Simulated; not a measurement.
Computed results, one entry a study.

### Localised basis functions on twisted Janus MoSSe bilayer, 21.79° (42 atoms)

The cell holds 42 atoms: 14 Mo, 14 S and 14 Se. Its edges and angles: a = 8.519 Å, b = 8.519 Å, c = 21.660 Å, α = 90.0°, β = 90.0°, γ = 120.0°. It derives from MoSeS (Janus MoSSe). Janus MoSSe (a = 3.22 A) under Janus MoSSe (a = 3.22 A), bilayer, commensurate cell of 7 unit cells a layer, twist 21.79 deg; facing atoms 3.2 A apart; 12 A of vacuum; flat layers, displaced by a Gaussian of 0.01 A. Regions: layer 1, 21 atoms (7 Mo, 7 S and 7 Se); layer 2, 21 atoms (7 Mo, 7 S and 7 Se). Vacuum lies along c.

| Item | Value |
| --- | --- |
| method | Kohn-Sham DFT, PBE+D3(BJ), PAW (set soft_2, large core), plane waves (and 2 further levels or steps) |
| program | unnamed code |
| settings of one run | cutoff 420 eV, 1×1×1 k-mesh, Fermi-Dirac occupations, smearing width 0.05 eV |
| cost | 7 runs, 6.8 min in all on 4 threads of AMD EPYC 9R45, shared host (the runs of this entry) |
| notes | One k-point samples the zone, so gaps and level spacings can miss the band edges. The program’s warnings: datasets by core and xc potential rough in thin density. The geometry was built by rule, was displaced at random and isn’t relaxed at this level: its force components are 0.22 eV/Å r.m.s. Beside vacuum, support functions can miss their usual error bounds without a warning. Only the Γ point is sampled, in a cell whose shortest periodic width is 7 Å. |
| free energy per atom | -2813.2869 eV/atom |
| r.m.s. force component | 0.2164 eV/Å |
| spacing of highest filled and lowest empty level | 1.147 eV |
| wall time of the 6 DFT runs | 6.7 min |

Against plane waves at 420 eV, the forces differ by 0.53 meV/Å (0.24 %) with support functions medium, and by 0.31 meV/Å in the closest run (support functions low). At 42 atoms the fastest of the runs at a preset level, support functions low, takes roughly 9.4 times the time of plane waves (whose run also made extra analyses, so the like-for-like ratio is larger), in 19 SCF cycles against 16.

[Hosts, paths, dates, database ids (printed as entryN), source tags and the programs' standing remarks are cut or masked in the printed files.]
